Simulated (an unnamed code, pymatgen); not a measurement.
## Simulating diffraction from AlZnGeH

Wanted: positions, intensities and indices of the lines of AlZnGeH. The structure is made up (other elements in a known structure type) and was relaxed with DFT (PBEsol) in that symmetry; it need not be stable.

Library: pymatgen 2026.9.24; kinematic powder X-ray diffraction, neutral independent atoms without anomalous dispersion, Lorentz-polarisation factor of an unpolarised beam without monochromator. For the neutron runs: kinematic powder neutron diffraction, constant wavelength, bound coherent scattering lengths of natural elements, Lorentz factor 1/(sin² θ cos θ), nuclear scattering alone.

## Run 1: Mo Kα (mean) X-rays, λ = 0.71073 Å

sample.cif:

```cif
data_sample
_cell_length_a 3.86966
_cell_length_b 3.86966
_cell_length_c 4.86518
_cell_angle_alpha 90.0000
_cell_angle_beta 90.0000
_cell_angle_gamma 120.0000
_space_group_name_H-M_alt 'P 1'
_space_group_IT_number 1
loop_
_space_group_symop_operation_xyz
  'x,y,z'
loop_
_atom_site_label
_atom_site_type_symbol
_atom_site_fract_x
_atom_site_fract_y
_atom_site_fract_z
_atom_site_occupancy
  Ge1 Ge 0.666667 0.333333 0.67401 1
  Zn1 Zn 0.333333 0.666667 0.93462 1
  Al1 Al 0.000000 0.000000 0.43308 1
  H1 H 0.000000 0.000000 0.09219 1
```

Contents of run.py:

```python
from pymatgen.analysis.diffraction.xrd import XRDCalculator
from pymatgen.io.cif import CifParser

s = CifParser("sample.cif", occupancy_tolerance=1.01).parse_structures(primitive=False)[0]
print(s.composition.formula, "|", len(s), "sites | density %.3f g/cm^3" % s.density)
calc = XRDCalculator(wavelength="MoKa")
pat = calc.get_pattern(s, two_theta_range=(1, 35))
print("2theta      d       I   hkl x multiplicity")
for tt, d, i, hkls in zip(pat.x, pat.d_hkls, pat.y, pat.hkls):
    if i >= 0.1:
        print("%7.3f %7.4f %7.2f  " % (tt, d, i) + " ".join("(" + " ".join(map(str, h["hkl"])) + ")x%d" % h["multiplicity"] for h in hkls))
```

```console
$ python run.py
```

```text
Al1 Zn1 Ge1 H1 | 4 sites | density 4.370 g/cm^3
2theta      d       I   hkl x multiplicity
  8.378  4.8652   32.96  (0 0 0 1)x2
 12.174  3.3512   11.62  (1 0 -1 0)x6
 14.796  2.7598  100.00  (1 0 -1 1)x12
 16.800  2.4326    0.57  (0 0 0 2)x2
 20.799  1.9686   49.26  (1 0 -1 2)x12
 21.167  1.9348   42.28  (2 -1 -1 0)x6
 22.800  1.7979   15.90  (2 -1 -1 1)x12
 24.489  1.6756    1.89  (2 0 -2 0)x6
 25.316  1.6217    2.46  (0 0 0 3)x2
 25.924  1.5843   20.73  (2 0 -2 1)x12
 27.145  1.5143    0.78  (2 -1 -1 2)x12
 28.179  1.4598   14.97  (1 0 -1 3)x12
 29.846  1.3799   16.48  (2 0 -2 2)x12
 32.587  1.2666    1.52  (3 -1 -2 0)x12
 33.228  1.2429    6.16  (2 -1 -1 3)x12
 33.705  1.2258   17.70  (3 -1 -2 1)x24
 33.976  1.2163    3.11  (0 0 0 4)x2
```

Run time: 1.2 s on 4 threads of Arm Neoverse V2, with other jobs on the host, peak memory 0.17 GiB.

17 lines are printed; the strongest is 101 at 14.80° (d = 2.760 Å).

## Run 2: Mo Kα (mean) X-rays, λ = 0.71073 Å

Changes to sample.cif:

```diff
@@ -20 +20 @@
-  Ge1 Ge 0.666667 0.333333 0.67401 1
+  Ge1 Ge 0.666667 0.333333 0.67401 0.98
```

```console
$ python run.py
```

```text
Al1 Zn1 Ge0.98 H1 | 4 sites | density 4.332 g/cm^3
2theta      d       I   hkl x multiplicity
  8.378  4.8652   32.50  (0 0 0 1)x2
 12.174  3.3512   11.38  (1 0 -1 0)x6
 14.796  2.7598  100.00  (1 0 -1 1)x12
 16.800  2.4326    0.64  (0 0 0 2)x2
 20.799  1.9686   49.00  (1 0 -1 2)x12
 21.167  1.9348   42.27  (2 -1 -1 0)x6
 22.800  1.7979   15.69  (2 -1 -1 1)x12
 24.489  1.6756    1.85  (2 0 -2 0)x6
 25.316  1.6217    2.43  (0 0 0 3)x2
 25.924  1.5843   20.73  (2 0 -2 1)x12
 27.145  1.5143    0.88  (2 -1 -1 2)x12
 28.179  1.4598   14.97  (1 0 -1 3)x12
 29.846  1.3799   16.39  (2 0 -2 2)x12
 32.587  1.2666    1.48  (3 -1 -2 0)x12
 33.228  1.2429    6.08  (2 -1 -1 3)x12
 33.705  1.2258   17.69  (3 -1 -2 1)x24
 33.976  1.2163    3.11  (0 0 0 4)x2
```

Time and hardware: 1.2 s on 4 threads of Arm Neoverse V2, on a shared host, peak memory 0.17 GiB.

17 lines are printed; the strongest is 101 at 14.80° (d = 2.760 Å), with vacancies on the Ge site 1, x = 0.02.

## Run 3: Mo Kα (mean) X-rays, λ = 0.71073 Å

Changes to sample.cif:

```diff
@@ -20 +20 @@
-  Ge1 Ge 0.666667 0.333333 0.67401 0.98
+  Ge1 Ge 0.666667 0.333333 0.67401 0.8
```

```console
$ python run.py
```

```text
Al1 Zn1 Ge0.8 H1 | 4 sites | density 3.988 g/cm^3
2theta      d       I   hkl x multiplicity
  8.378  4.8652   28.19  (0 0 0 1)x2
 12.174  3.3512   10.06  (1 0 -1 0)x6
 14.796  2.7598  100.00  (1 0 -1 1)x12
 16.800  2.4326    1.58  (0 0 0 2)x2
 20.799  1.9686   46.12  (1 0 -1 2)x12
 21.167  1.9348   41.70  (2 -1 -1 0)x6
 22.800  1.7979   13.68  (2 -1 -1 1)x12
 24.489  1.6756    1.63  (2 0 -2 0)x6
 25.316  1.6217    2.15  (0 0 0 3)x2
 25.924  1.5843   20.68  (2 0 -2 1)x12
 27.145  1.5143    2.26  (2 -1 -1 2)x12
 28.179  1.4598   15.00  (1 0 -1 3)x12
 29.846  1.3799   15.38  (2 0 -2 2)x12
 32.587  1.2666    1.27  (3 -1 -2 0)x12
 33.228  1.2429    5.35  (2 -1 -1 3)x12
 33.705  1.2258   17.60  (3 -1 -2 1)x24
 33.976  1.2163    3.06  (0 0 0 4)x2
```

Time and hardware: 1.2 s on 4 threads of Arm Neoverse V2 (shared host), peak memory 0.17 GiB.

17 lines are printed; the strongest is 101 at 14.80° (d = 2.760 Å), with vacancies on the Ge site 1, x = 0.2.

## Run 4: Mo Kα (mean) X-rays, λ = 0.71073 Å

Changes to sample.cif:

```diff
@@ -20 +20 @@
-  Ge1 Ge 0.666667 0.333333 0.67401 0.8
+  Ge1 Ge 0.666667 0.333333 0.67401 0.7
```

```console
$ python run.py
```

```text
Al1 Zn1 Ge0.7 H1 | 4 sites | density 3.796 g/cm^3
2theta      d       I   hkl x multiplicity
  8.378  4.8652   25.74  (0 0 0 1)x2
 12.174  3.3512   10.19  (1 0 -1 0)x6
 14.796  2.7598  100.00  (1 0 -1 1)x12
 16.800  2.4326    2.39  (0 0 0 2)x2
 20.799  1.9686   44.02  (1 0 -1 2)x12
 21.167  1.9348   40.98  (2 -1 -1 0)x6
 22.800  1.7979   12.54  (2 -1 -1 1)x12
 24.489  1.6756    1.63  (2 0 -2 0)x6
 25.316  1.6217    1.98  (0 0 0 3)x2
 25.924  1.5843   20.65  (2 0 -2 1)x12
 27.145  1.5143    3.46  (2 -1 -1 2)x12
 28.179  1.4598   15.05  (1 0 -1 3)x12
 29.846  1.3799   14.65  (2 0 -2 2)x12
 32.587  1.2666    1.26  (3 -1 -2 0)x12
 33.228  1.2429    4.90  (2 -1 -1 3)x12
 33.705  1.2258   17.55  (3 -1 -2 1)x24
 33.976  1.2163    3.00  (0 0 0 4)x2
```

Run time: 1.2 s on 4 threads of Arm Neoverse V2 (shared host), peak memory 0.17 GiB.

17 lines are printed; the strongest is 101 at 14.80° (d = 2.760 Å), with vacancies on the Ge site 1, x = 0.3.

## Run 5: neutrons of λ = 2.0775 Å

Changes to sample.cif:

```diff
@@ -20 +20 @@
-  Ge1 Ge 0.666667 0.333333 0.67401 0.7
+  Ge1 Ge 0.666667 0.333333 0.67401 1
```

Changes to run.py:

```diff
@@ -1 +1 @@
-from pymatgen.analysis.diffraction.xrd import XRDCalculator
+from pymatgen.analysis.diffraction.neutron import NDCalculator
@@ -6,2 +6,2 @@
-calc = XRDCalculator(wavelength="MoKa")
-pat = calc.get_pattern(s, two_theta_range=(1, 35))
+calc = NDCalculator(wavelength=2.0775, debye_waller_factors={"Ge": 0.47, "Zn": 0.5, "Al": 0.68, "H": 1.23})
+pat = calc.get_pattern(s, two_theta_range=(0, 80))
```

```console
$ python run.py
```

```text
Al1 Zn1 Ge1 H1 | 4 sites | density 4.370 g/cm^3
2theta      d       I   hkl x multiplicity
 24.656  4.8652   43.99  (0 0 0 1)x2
 36.114  3.3512   28.31  (1 0 -1 0)x6
 44.219  2.7598  100.00  (1 0 -1 1)x12
 50.556  2.4326    1.02  (0 0 0 2)x2
 63.694  1.9686   72.87  (1 0 -1 2)x12
 64.941  1.9348   34.07  (2 -1 -1 0)x6
 70.587  1.7979   39.40  (2 -1 -1 1)x12
 76.621  1.6756    7.77  (2 0 -2 0)x6
 79.661  1.6217    5.02  (0 0 0 3)x2
```

It took 1.3 s on 4 threads of Arm Neoverse V2 (shared host), peak memory 0.17 GiB.

9 lines are printed; the strongest is 101 at 44.22° (d = 2.760 Å).

[Logs are printed without paths, hosts, clocks, repeated set-up lines and the standing remarks that a program may print on its own settings, such as how far it seeks lower states.]

[A formula made up here can match a known compound.]
